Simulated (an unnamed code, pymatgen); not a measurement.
**Cd₂Mo: diffraction from a script**

Wanted: positions, intensities and indices of the lines of Cd2Mo. A made-up structure: cell and coordinates come from a r2SCAN relaxation of a made-up starting structure.

Library: pymatgen 2026.9.24; kinematic powder X-ray diffraction, neutral independent atoms without anomalous dispersion, Lorentz-polarisation factor of an unpolarised beam without monochromator.

## Run 1: Co Kα (mean) X-rays, λ = 1.79026 Å

Contents of sample.cif:

```cif
data_sample
_cell_length_a 7.59903
_cell_length_b 7.59903
_cell_length_c 7.59903
_cell_angle_alpha 90.0000
_cell_angle_beta 90.0000
_cell_angle_gamma 90.0000
_space_group_name_H-M_alt 'P 1'
_space_group_IT_number 1
loop_
_space_group_symop_operation_xyz
  'x,y,z'
loop_
_atom_site_label
_atom_site_type_symbol
_atom_site_fract_x
_atom_site_fract_y
_atom_site_fract_z
_atom_site_occupancy
  Cd1 Cd 0.37500 0.12500 0.37500 1
  Cd2 Cd 0.87500 0.87500 0.12500 1
  Cd3 Cd 0.62500 0.87500 0.37500 1
  Cd4 Cd 0.12500 0.12500 0.12500 1
  Cd5 Cd 0.37500 0.62500 0.87500 1
  Cd6 Cd 0.87500 0.37500 0.62500 1
  Cd7 Cd 0.62500 0.37500 0.87500 1
  Cd8 Cd 0.12500 0.62500 0.62500 1
  Cd9 Cd 0.87500 0.12500 0.87500 1
  Cd10 Cd 0.37500 0.87500 0.62500 1
  Cd11 Cd 0.12500 0.87500 0.87500 1
  Cd12 Cd 0.62500 0.12500 0.62500 1
  Cd13 Cd 0.87500 0.62500 0.37500 1
  Cd14 Cd 0.37500 0.37500 0.12500 1
  Cd15 Cd 0.12500 0.37500 0.37500 1
  Cd16 Cd 0.62500 0.62500 0.12500 1
  Mo1 Mo 0.250000 0.750000 0.250000 1
  Mo2 Mo 0.000000 0.000000 0.500000 1
  Mo3 Mo 0.250000 0.250000 0.750000 1
  Mo4 Mo 0.000000 0.500000 0.000000 1
  Mo5 Mo 0.750000 0.750000 0.750000 1
  Mo6 Mo 0.500000 0.000000 0.000000 1
  Mo7 Mo 0.750000 0.250000 0.250000 1
  Mo8 Mo 0.500000 0.500000 0.500000 1
```

Contents of run.py:

```python
from pymatgen.analysis.diffraction.xrd import XRDCalculator
from pymatgen.io.cif import CifParser

s = CifParser("sample.cif", occupancy_tolerance=1.01).parse_structures(primitive=False)[0]
print(s.composition.formula, "|", len(s), "sites | density %.3f g/cm^3" % s.density)
calc = XRDCalculator(wavelength="CoKa", debye_waller_factors={"Cd": 0.8, "Mo": 0.84})
pat = calc.get_pattern(s, two_theta_range=(10, 140))
print("2theta      d       I   hkl x multiplicity")
for tt, d, i, hkls in zip(pat.x, pat.d_hkls, pat.y, pat.hkls):
    if i >= 0.1:
        print("%7.3f %7.4f %7.2f  " % (tt, d, i) + " ".join("(" + " ".join(map(str, h["hkl"])) + ")x%d" % h["multiplicity"] for h in hkls))
```

```console
$ python run.py
```

```text
Cd16 Mo8 | 24 sites | density 9.711 g/cm^3
2theta      d       I   hkl x multiplicity
 23.545  4.3873   12.19  (1 1 1)x8
 38.923  2.6867   23.22  (2 2 0)x12
 45.994  2.2912  100.00  (3 1 1)x24
 48.165  2.1937   45.13  (2 2 2)x8
 56.222  1.8998    6.85  (4 0 0)x6
 61.789  1.7433    2.42  (3 3 1)x24
 70.490  1.5511    7.18  (4 2 2)x24
 75.480  1.4624   27.42  (5 1 1)x24 (3 3 3)x8
 83.572  1.3433   24.52  (4 4 0)x12
 88.355  1.2845    1.61  (5 3 1)x48
 96.319  1.2015    3.34  (6 2 0)x24
101.146  1.1588   10.93  (5 3 3)x24
102.772  1.1456   16.56  (6 2 2)x24
109.394  1.0968    1.71  (4 4 4)x8
114.540  1.0641    1.19  (7 1 1)x24 (5 5 1)x24
123.648  1.0155    6.43  (6 4 2)x48
129.593  0.9893   35.67  (7 3 1)x48 (5 5 3)x24
```

Run time: 0.99 s on 4 threads of INTEL(R) XEON(R) PLATINUM 8581C CPU @ 2.30GHz (Emerald Rapids), on a shared host, peak memory 0.16 GiB.

17 lines are printed; the strongest is 311 at 45.99° (d = 2.291 Å).

**Reading.** The cell of run 1 is cubic, Fd-3m. All indices obey h, k, l all odd or all even, so the lattice is face-centred (F). Further conditions: 0kl: k+l=4n (conditions on zones mark glide planes, those on rows screw axes). Absences alone leave Fd-3 and Fd-3m; intensities must choose among them.

[Logs are printed without paths, hosts, clocks, repeated set-up lines and the standing remarks that a program may print on its own settings, such as how far it seeks lower states.]

[A formula made up here can match a known compound.]
